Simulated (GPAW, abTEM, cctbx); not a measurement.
## HfRh3: the scripts behind a bonding study

Short scripts, each with its output. The structure was built from the Cu3Au structure type, with a starting volume within about 10 % of a database entry's, and then relaxed; it need not be the stable form.

## Step 1: Relax the structure

```text
cell
1.0
     3.810000103    0.000000000    0.000000000
     0.000000000    3.810000103    0.000000000
     0.000000000    0.000000000    3.810000103
Hf Rh
1 3
Direct
0.000000000 0.000000000 0.000000000
0.000000000 0.500000000 0.500000000
0.500000000 0.000000000 0.500000000
0.500000000 0.500000000 0.000000000
```

```python
from ase.constraints import FixSymmetry
from ase.filters import FrechetCellFilter
from ase.io import read, write
from ase.optimize import BFGS
from ase.parallel import parprint
from gpaw import GPAW, PW, FermiDirac

atoms = read("start.vasp")
atoms.set_constraint(FixSymmetry(atoms))
atoms.calc = GPAW(mode=PW(570), xc="PBE", kpts={"size": (5, 5, 5), "gamma": True},
                 occupations=FermiDirac(0.1), maxiter=120, symmetry={"tolerance": 1e-5}, txt="relax.txt")
BFGS(FrechetCellFilter(atoms), maxstep=0.15).run(fmax=0.03, steps=40)
parprint("cell  %.4f %.4f %.4f  %.2f %.2f %.2f" % tuple(atoms.cell.cellpar()))
parprint("volume %.3f A^3, largest force %.3f eV/A, largest stress %.2f GPa" % (atoms.get_volume(), abs(atoms.get_forces()).max(), 160.218 * abs(atoms.get_stress()).max()))
atoms.set_constraint()
write("relaxed.vasp", atoms, direct=True)
```

```console
$ OMP_NUM_THREADS=1 mpirun -n 4 gpaw python run.py > gpaw.log
```

```text
      Step        Energy          fmax
BFGS:    0      -31.877242        2.716974
BFGS:    1      -32.147250        1.924291
BFGS:    2      -32.446190        0.239613
BFGS:    3      -32.451597        0.025719
cell  3.9521 3.9521 3.9521  90.00 90.00 90.00
volume 61.727 A^3, largest force 0.000 eV/A, largest stress 0.27 GPa
```

Time: 47 s on 4 cores of Arm Neoverse N1 (shared host), peak memory 0.76 GiB.

## Step 2: Build the all-electron density and subtract free atoms

```text
cell
1.0
     3.952067640    0.000000000    0.000000000
     0.000000000    3.952067640    0.000000000
     0.000000000    0.000000000    3.952067640
Hf Rh
1 3
Direct
0.000000000 0.000000000 0.000000000
0.000000000 0.500000000 0.500000000
0.500000000 0.000000000 0.500000000
0.500000000 0.500000000 0.000000000
```

```python
import numpy as np
from ase.io import read
from ase.units import Bohr
from gpaw import GPAW, PW, FermiDirac
from gpaw.calculator import GPAW as OldGPAW
from gpaw.mpi import serial_comm, world
from scipy.special import erfc
from scipy.spatial import cKDTree

atoms = read("cell.vasp")
atoms.calc = GPAW(mode=PW(450), xc="PBE", kpts={"size": (6, 6, 6), "gamma": True},
                 occupations=FermiDirac(0.1), maxiter=120, symmetry={"tolerance": 1e-5}, txt="scf.txt")
atoms.get_potential_energy()
rho = atoms.calc.get_all_electron_density(gridrefinement=2)
moments = atoms.get_magnetic_moments() if atoms.calc.get_number_of_spins() == 2 else np.zeros(len(atoms))
total = atoms.get_magnetic_moment() if moments.any() else 0.0
if world.rank == 0:
    free = OldGPAW(mode=PW(450), xc="PBE", txt=None, communicator=serial_comm)
    neutral = atoms.copy()
    neutral.set_initial_magnetic_moments(None)
    free.initialize(neutral)
    free.set_positions(neutral)
    drho = rho - free.get_all_electron_density(gridrefinement=2)
    # GPAW starts from confined atoms: exchange their smooth part for that of the datasets' free atoms
    h = np.stack(np.meshgrid(*[np.fft.fftfreq(n, 1 / n) for n in drho.shape], indexing="ij"), -1)
    gabs = np.linalg.norm(h @ atoms.cell.reciprocal(), axis=-1)
    tails = np.fft.fftn(free.get_pseudo_density(gridrefinement=2))
    g, form, v0 = np.linspace(0, gabs.max(), 1500), {}, 0
    for e in set(atoms.symbols):
        idx = atoms.symbols.search(e)
        d = free.setups[idx[0]].data
        r, w = d.rgd.r_g * Bohr, d.rgd.r_g**2 * d.rgd.dr_g
        j0 = np.sinc(2 * g[:, None] * r)
        smooth = sum(f * p**2 for f, p in zip(d.f_j, d.phit_jg)) + np.sqrt(4 * np.pi) * d.nct_g
        full = sum(f * p**2 for f, p in zip(d.f_j, d.phi_jg)) + np.sqrt(4 * np.pi) * d.nc_g
        phase = sum(np.exp(-2j * np.pi * h @ s) for s in atoms.get_scaled_positions()[idx])
        tails -= np.interp(gabs, g, j0 @ (smooth * w)) * phase * drho.size / atoms.get_volume()
        form[e] = j0 @ (full * w)
        v0 += 2 * np.pi / 3 * 14.3996 * (full * w * r**2).sum() * len(idx)  # V A^3
    tails *= 0.5 * erfc((gabs - 1.8) / 0.25)  # the tails differ at long wavelengths alone
    drho += np.fft.ifftn(tails).real  # crystal minus superposed spherical free atoms
    np.save("drho.npy", drho)
    dv = atoms.get_volume() / drho.size
    print("grid", drho.shape, " electrons %.3f" % (rho.sum() * dv), " moved by bonding %.3f e" % (abs(drho).sum() * dv / 2))
    pts = np.indices(drho.shape).reshape(3, -1).T / drho.shape @ atoms.cell
    shifts = (np.indices((3, 3, 3)).reshape(3, -1).T - 1) @ atoms.cell
    images = (atoms.positions[None] + shifts[:, None]).reshape(-1, 3)
    dist, idx = cKDTree(images).query(pts, k=4)
    out = drho.ravel()[dist[:, 0] > 0.5]
    print("deformation density beyond 0.5 A of the nuclei: max %.3f, min %.3f e/A^3" % (out.max(), out.min()))
    tie = dist < dist[:, :1] + 1e-4
    q = -np.bincount((idx % len(atoms))[tie], (drho.ravel()[:, None] / tie.sum(1, keepdims=True) * tie)[tie], len(atoms)) * dv
    print("atom        x       y       z   Voronoi charge  moment")
    for a, s, c, m in zip(atoms, atoms.get_scaled_positions(), q, moments):
        print("%-2s%-3d %7.4f %7.4f %7.4f %10.3f %10.2f" % (a.symbol, a.index + 1, *s, c, m))
    np.savez("free.npz", g=g, **form)
    print("mean inner potential of superposed free atoms %.3f V" % (v0 / atoms.get_volume()))
    print("total magnetic moment %.3f muB" % total)
```

```console
$ OMP_NUM_THREADS=1 mpirun -n 4 gpaw python run.py > gpaw.log
```

```text
grid (40, 40, 40)  electrons 207.000  moved by bonding 1.188 e
deformation density beyond 0.5 A of the nuclei: max 0.255, min -0.319 e/A^3
atom        x       y       z   Voronoi charge  moment
Hf1    0.0000  0.0000  0.0000      0.186       0.00
Rh2    0.0000  0.5000  0.5000     -0.062       0.00
Rh3    0.5000  0.0000  0.5000     -0.062       0.00
Rh4    0.5000  0.5000  0.0000     -0.062       0.00
mean inner potential of superposed free atoms 31.167 V
total magnetic moment 0.000 muB
```

Time: 19 s.

## Step 3: Fourier-transform the difference

```python
from cctbx import adptbx, crystal, miller, xray
from cctbx.eltbx import tiny_pse
import numpy as np

cs = crystal.symmetry(unit_cell=(3.9521, 3.9521, 3.9521, 90, 90, 90), space_group_symbol='Hall: -P 4 2 3')  # Pm-3m
atoms = [  # label, site, U (iso, or U11 U22 U33 U12 U13 U23 in A^2), occupancy
    ("Hf1", (0, 0, 0), 0.0000, 1),
    ("Rh1", (0, 0.5, 0.5), 0.0000, 1),
]
xs = xray.structure(crystal_symmetry=cs)
for label, site, u, occ in atoms:
    u = adptbx.u_cif_as_u_star(cs.unit_cell(), u) if isinstance(u, tuple) else u
    xs.add_scatterer(xray.scatterer(label, site=site, u=u, occupancy=occ))
xs.scattering_type_registry(table="wk1995")
drho = np.load("drho.npy")
T = np.array([[1, 0, 0], [0, 1, 0], [0, 0, 1]])  # conventional axes in terms of the primitive ones
dF = np.fft.ifftn(drho) * 61.72671  # electrons a conventional cell, indexed by primitive hkl
ms = miller.build_set(cs, anomalous_flag=False, d_min=0.9).sort("resolution")
iam = ms.structure_factors_from_scatterers(xs, algorithm="direct").f_calc()
p1 = xs.expand_to_p1()
z = np.array([tiny_pse.table(sc.scattering_type).atomic_number() for sc in p1.scatterers()])
x = np.array(p1.sites_frac())
free = np.load("free.npz")
print("static structure factors of the conventional cell: F in electrons, V (Mott-Bethe) in volts")
print("   h  k  l      d  |F| table  |F| free   |F| DFT   change   |V| free  |V| DFT  change %")
for h, d, table in list(zip(ms.indices(), ms.d_spacings().data(), iam.data()))[:16]:
    df = dF[tuple(np.rint(np.linalg.solve(T, h)).astype(int))]
    phase = np.exp(2j * np.pi * x @ h)
    f = sum(np.interp(1 / d, free["g"], free[sc.scattering_type]) * p for sc, p in zip(p1.scatterers(), phase))
    fz = (z * phase).sum()
    c = 14.3996 * d * d / (np.pi * cs.unit_cell().volume())
    v0, v1 = abs(fz - f) * c, abs(fz - f - df) * c
    print("%4d%3d%3d %7.4f %9.3f %9.3f %9.3f %8.3f %9.3f %8.3f %8s" % (h + (d, abs(table), abs(f), abs(f + df), abs(f + df) - abs(f), v0, v1, "%.1f" % (100 * (v1 / v0 - 1)) if v0 > 0.02 else "-")))
```

```console
$ python run.py
```

```text
static structure factors of the conventional cell: F in electrons, V (Mott-Bethe) in volts
   h  k  l      d  |F| table  |F| free   |F| DFT   change   |V| free  |V| DFT  change %
   0  1  0  3.9521    25.567    25.592    25.591   -0.001     1.633    1.634      0.1
   0  1  1  2.7946    24.980    24.993    24.975   -0.017     1.164    1.174      0.9
   1  1  1  2.2817   164.510   164.252   163.663   -0.590    16.526   16.754      1.4
   0  2  0  1.9760   156.559   156.324   155.782   -0.542    14.693   14.850      1.1
   0  2  1  1.7674    23.705    23.589    23.649    0.060     0.791    0.777     -1.8
   1  2  1  1.6134    23.228    23.107    23.286    0.179     0.753    0.718     -4.6
   0  2  2  1.3973   134.421   134.399   134.401    0.003    10.525   10.525     -0.0
   1  2  2  1.3174    21.790    21.678    21.786    0.108     0.686    0.672     -2.0
   0  3  0  1.3174    21.790    21.678    21.819    0.141     0.686    0.668     -2.7
   0  3  1  1.2498    21.331    21.221    21.199   -0.022     0.670    0.673      0.4
   1  3  1  1.1916   123.497   123.574   123.670    0.095     8.796    8.786     -0.1
   2  2  2  1.1409   120.518   120.610   120.691    0.082     8.349    8.342     -0.1
   0  3  2  1.0961    20.044    19.931    19.881   -0.050     0.631    0.635      0.7
   1  3  2  1.0562    19.643    19.528    19.446   -0.082     0.619    0.626      1.1
   0  4  0  0.9880   110.861   110.927   111.085    0.158     6.964    6.952     -0.2
   2  3  2  0.9585    18.517    18.400    18.356   -0.044     0.587    0.590      0.5
```

Time: 0.44 s on 1 core of Arm Neoverse N1 (shared host), peak memory 0.07 GiB.

## Step 4: Propagate a plane wave with and without the bonding term

```python
import abtem
import numpy as np
from ase.build import make_supercell
from ase.io import read

abtem.config.set({"dask.lazy": False, "fft": "fftw", "diagnostics.progress_bar": False})
M = [[0, -1, 0], [1, 0, 0], [0, 0, 1]]  # rows: x, y and beam direction in the primitive cell's axes
unit = make_supercell(read("cell.vasp"), M)
unit.set_cell(list(unit.cell.lengths()) + [90, 90, 90], scale_atoms=True)
unit.positions[:, 2] += 0.4940  # keeps atomic planes off the slice boundaries
unit.wrap()
slab = unit * (2, 2, 156)
print(slab.get_chemical_formula(), "| box %.2f x %.2f x %.2f A" % tuple(slab.cell.lengths()))

# change of the potential by bonding, from the DFT deformation density (Poisson's equation term by term)
drho = np.load("drho.npy")
prim = read("cell.vasp")
h = np.stack(np.meshgrid(*[np.fft.fftfreq(n, 1 / n) for n in drho.shape], indexing="ij"), -1).reshape(-1, 3).astype(int)
g2 = ((h @ prim.cell.reciprocal()) ** 2).sum(1)
keep = (g2 > 0) & (g2 < 2.5**2)
shape = (113, 113, 24)
vg = np.zeros(shape, complex)
hm = h[keep] @ np.array(M).T
move = np.exp(-2j * np.pi * hm[:, 2] * (0.4940 / unit.cell[2, 2] - 0.5 / shape[2]))  # the same shift, sampled at mid-points
vg[tuple(hm.T % np.array(shape)[:, None])] = -14.3996 / np.pi * (np.fft.fftn(drho).ravel() / drho.size)[keep] / g2[keep] * move
dV = np.fft.ifftn(vg).real * vg.size
dV = dV.reshape(113, 113, 4, 6).mean(3) * unit.cell[2, 2] / 4  # V A, projected in each slice
dV = np.tile(dV.transpose(2, 0, 1), (156, 2, 2))


def build(atoms):
    p = abtem.Potential(atoms, gpts=(226, 226), slice_thickness=[slab.cell[2, 2] / 624] * 624,
                        parametrization="lobato", projection="infinite", exit_planes=52).build()
    p.array[:] += BONDING * dV
    return p


sigmas = {'Hf': 0.056, 'Rh': 0.061}  # r.m.s. displacement along each axis, A
u = np.array([sigmas[s] for s in slab.symbols])[:, None]
rng = np.random.default_rng(487)


def potentials():
    for _ in range(3):  # frozen phonons, one configuration at a time
        atoms = slab.copy()
        atoms.positions += u * rng.standard_normal((len(atoms), 3))
        atoms.wrap()
        yield build(atoms)


for label, BONDING in (("IAM", 0.0), ("DFT", 1.0)):
    print("=====", label)
    rng = np.random.default_rng(487)  # the same displacements for both
    potential = build(slab)
    print("grid", potential.gpts, "slices", potential.num_slices)
    thickness = potential.exit_thicknesses
    wave = abtem.PlaneWave(energy=200000)
    dp = np.mean([wave.multislice(p).diffraction_patterns(max_angle="valid").array for p in potentials()], axis=0)
    hkl = [(0, 0, 0), (1, 0, 0), (1, 1, 0), (2, 0, 0), (2, 1, 0), (2, 2, 0), (3, 0, 0)]
    nx, ny = dp.shape[-2:]
    print("intensity of each beam, fraction of the incident wave")
    print("  t (A)" + "".join("%9s" % " ".join(map(str, h)) for h in hkl) + "  diffuse    total")
    grid = np.zeros((nx, ny), bool)
    grid[nx // 2 % 2::2, ny // 2 % 2::2] = True
    for t, a in list(zip(thickness, dp))[1:]:
        idx = [np.rint(np.array(M) @ np.linalg.solve([[1, 0, 0], [0, 1, 0], [0, 0, 1]], h)).astype(int) for h in hkl]
        print("%7.1f" % t + "".join("%9.5f" % a[nx // 2 + i[0] * 2, ny // 2 + i[1] * 2] for i in idx) + "%9.4f%9.4f" % (a[~grid].sum(), a.sum()))
```

```console
$ python run.py
```

```text
Hf624Rh1872 | box 7.90 x 7.90 x 616.52 A
===== IAM
grid (226, 226) slices 624
intensity of each beam, fraction of the incident wave
  t (A)    0 0 0    1 0 0    1 1 0    2 0 0    2 1 0    2 2 0    3 0 0  diffuse    total
   51.4  0.52797  0.00453  0.00293  0.02839  0.00126  0.01994  0.00061   0.1095   0.9892
  102.8  0.64148  0.00239  0.00088  0.00982  0.00121  0.00803  0.00088   0.1550   0.9834
  154.1  0.51715  0.01074  0.00417  0.00965  0.00065  0.00859  0.00025   0.2119   0.9756
  205.5  0.43872  0.01357  0.00333  0.01235  0.00120  0.00807  0.00071   0.2350   0.9693
  256.9  0.41292  0.02172  0.00235  0.00597  0.00107  0.00485  0.00094   0.2683   0.9613
  308.3  0.33049  0.02601  0.00231  0.00599  0.00138  0.00651  0.00094   0.2965   0.9532
  359.6  0.29248  0.02850  0.00223  0.00419  0.00186  0.00430  0.00035   0.3218   0.9445
  411.0  0.24044  0.03146  0.00267  0.00408  0.00267  0.00324  0.00101   0.3498   0.9355
  462.4  0.20413  0.03087  0.00335  0.00319  0.00270  0.00329  0.00110   0.3704   0.9256
  513.8  0.17558  0.02895  0.00341  0.00184  0.00218  0.00365  0.00065   0.3922   0.9160
  565.1  0.15150  0.02840  0.00347  0.00146  0.00261  0.00227  0.00048   0.4130   0.9060
  616.5  0.14282  0.02408  0.00215  0.00147  0.00206  0.00158  0.00092   0.4313   0.8964
===== DFT
grid (226, 226) slices 624
intensity of each beam, fraction of the incident wave
  t (A)    0 0 0    1 0 0    1 1 0    2 0 0    2 1 0    2 2 0    3 0 0  diffuse    total
   51.4  0.52913  0.00461  0.00294  0.02742  0.00123  0.02021  0.00059   0.1097   0.9892
  102.8  0.63559  0.00247  0.00092  0.00957  0.00122  0.00877  0.00087   0.1555   0.9833
  154.1  0.51706  0.01104  0.00425  0.00872  0.00067  0.00854  0.00026   0.2133   0.9754
  205.5  0.43195  0.01416  0.00350  0.01232  0.00122  0.00812  0.00070   0.2370   0.9690
  256.9  0.40794  0.02225  0.00239  0.00590  0.00113  0.00477  0.00093   0.2700   0.9609
  308.3  0.32391  0.02691  0.00233  0.00547  0.00140  0.00671  0.00094   0.2989   0.9528
  359.6  0.28364  0.02943  0.00221  0.00381  0.00186  0.00453  0.00037   0.3247   0.9439
  411.0  0.23310  0.03243  0.00266  0.00383  0.00271  0.00308  0.00104   0.3530   0.9348
  462.4  0.19504  0.03189  0.00338  0.00320  0.00275  0.00315  0.00109   0.3734   0.9249
  513.8  0.16706  0.02978  0.00344  0.00162  0.00226  0.00361  0.00063   0.3952   0.9151
  565.1  0.14242  0.02927  0.00349  0.00118  0.00259  0.00229  0.00050   0.4164   0.9050
  616.5  0.13421  0.02481  0.00218  0.00130  0.00199  0.00144  0.00099   0.4349   0.8953
```

Time: 2.1 min.

## Step 5: Get the inner potential from a slab

```python
import numpy as np
from ase.io import read
from ase.units import Bohr
from gpaw import GPAW, PW, FermiDirac
from gpaw.calculator import GPAW as OldGPAW
from gpaw.mpi import serial_comm, world
from scipy.special import erfc
from ase.build import make_supercell

M = [[0, -1, 0], [1, 0, 0], [0, 0, 1]]  # rows: x, y and surface normal in the primitive cell's axes
unit = make_supercell(read("cell.vasp"), M)
unit.set_cell(list(unit.cell.lengths()) + [90, 90, 90], scale_atoms=True)
unit.positions[:, 2] -= 0.9900
unit.wrap()
atoms = unit * (1, 1, 3)
thickness = atoms.cell[2, 2]
atoms.center(vacuum=6, axis=2)
atoms.pbc = (True, True, False)
atoms.calc = GPAW(mode=PW(450), xc="PBE", kpts={"size": (4, 4, 1), "gamma": True},
                 occupations=FermiDirac(0.1), maxiter=120, symmetry={"tolerance": 1e-5}, poissonsolver={"dipolelayer": "xy"}, txt="slab.txt")
atoms.get_potential_energy()
rho = atoms.calc.get_all_electron_density(gridrefinement=2)
v = atoms.calc.get_electrostatic_potential().mean(axis=(0, 1))
ef = atoms.calc.get_fermi_level()
if world.rank == 0:
    free = OldGPAW(mode=PW(450), xc="PBE", txt=None, communicator=serial_comm)
    neutral = atoms.copy()
    neutral.set_initial_magnetic_moments(None)
    free.initialize(neutral)
    free.set_positions(neutral)
    drho = rho - free.get_all_electron_density(gridrefinement=2)
    # GPAW starts from confined atoms: exchange their smooth part for that of the datasets' free atoms
    h = np.stack(np.meshgrid(*[np.fft.fftfreq(n, 1 / n) for n in drho.shape], indexing="ij"), -1)
    gabs = np.linalg.norm(h @ atoms.cell.reciprocal(), axis=-1)
    tails = np.fft.fftn(free.get_pseudo_density(gridrefinement=2))
    g, form, v0 = np.linspace(0, gabs.max(), 1500), {}, 0
    for e in set(atoms.symbols):
        idx = atoms.symbols.search(e)
        d = free.setups[idx[0]].data
        r, w = d.rgd.r_g * Bohr, d.rgd.r_g**2 * d.rgd.dr_g
        j0 = np.sinc(2 * g[:, None] * r)
        smooth = sum(f * p**2 for f, p in zip(d.f_j, d.phit_jg)) + np.sqrt(4 * np.pi) * d.nct_g
        full = sum(f * p**2 for f, p in zip(d.f_j, d.phi_jg)) + np.sqrt(4 * np.pi) * d.nc_g
        phase = sum(np.exp(-2j * np.pi * h @ s) for s in atoms.get_scaled_positions()[idx])
        tails -= np.interp(gabs, g, j0 @ (smooth * w)) * phase * drho.size / atoms.get_volume()
        form[e] = j0 @ (full * w)
        v0 += 2 * np.pi / 3 * 14.3996 * (full * w * r**2).sum() * len(idx)  # V A^3
    tails *= 0.5 * erfc((gabs - 1.8) / 0.25)  # the tails differ at long wavelengths alone
    drho += np.fft.ifftn(tails).real  # crystal minus superposed spherical free atoms
    n = drho.mean(axis=(0, 1))
    dz = atoms.cell[2, 2] / len(n)
    dV = 180.951 * np.cumsum(np.cumsum(n)) * dz**2  # V; d2V/dz2 = e n / eps0, zero in the vacuum below
    step = dV[-1]
    print(atoms.get_chemical_formula(), "| slab of %.3f A, cell height %.2f A" % (thickness, atoms.cell[2, 2]))
    print("vacuum step across the slab %.3f V" % step)
    print("Fermi level below the vacuum: %.2f eV (bottom), %.2f eV (top)" % (v[3] - ef, v[-4] - ef))
    inside = np.arange(len(n)) * dz
    ramp = np.clip((inside - atoms.cell[2, 2] / 2) / thickness + 0.5, 0, 1) * step
    print("change of the mean inner potential by bonding %.3f V" % ((dV - ramp).sum() * dz / thickness))
    np.save("profile.npy", np.c_[inside, n, dV])
```

```console
$ OMP_NUM_THREADS=1 mpirun -n 4 gpaw python run.py > gpaw.log
```

```text
Hf3Rh9 | slab of 11.856 A, cell height 21.88 A
vacuum step across the slab 0.299 V
Fermi level below the vacuum: 4.74 eV (bottom), 4.46 eV (top)
change of the mean inner potential by bonding -3.084 V
```

Time: 2.4 min.

[Outputs are excerpts: Python notices, other lines and further rows are left out; steps that failed or that the build refused (PBEsol, TPSS) are not shown.]

[Logs are printed without paths, hosts, clocks, repeated set-up lines and the standing remarks that a program may print on its own settings, such as how far it seeks lower states.]
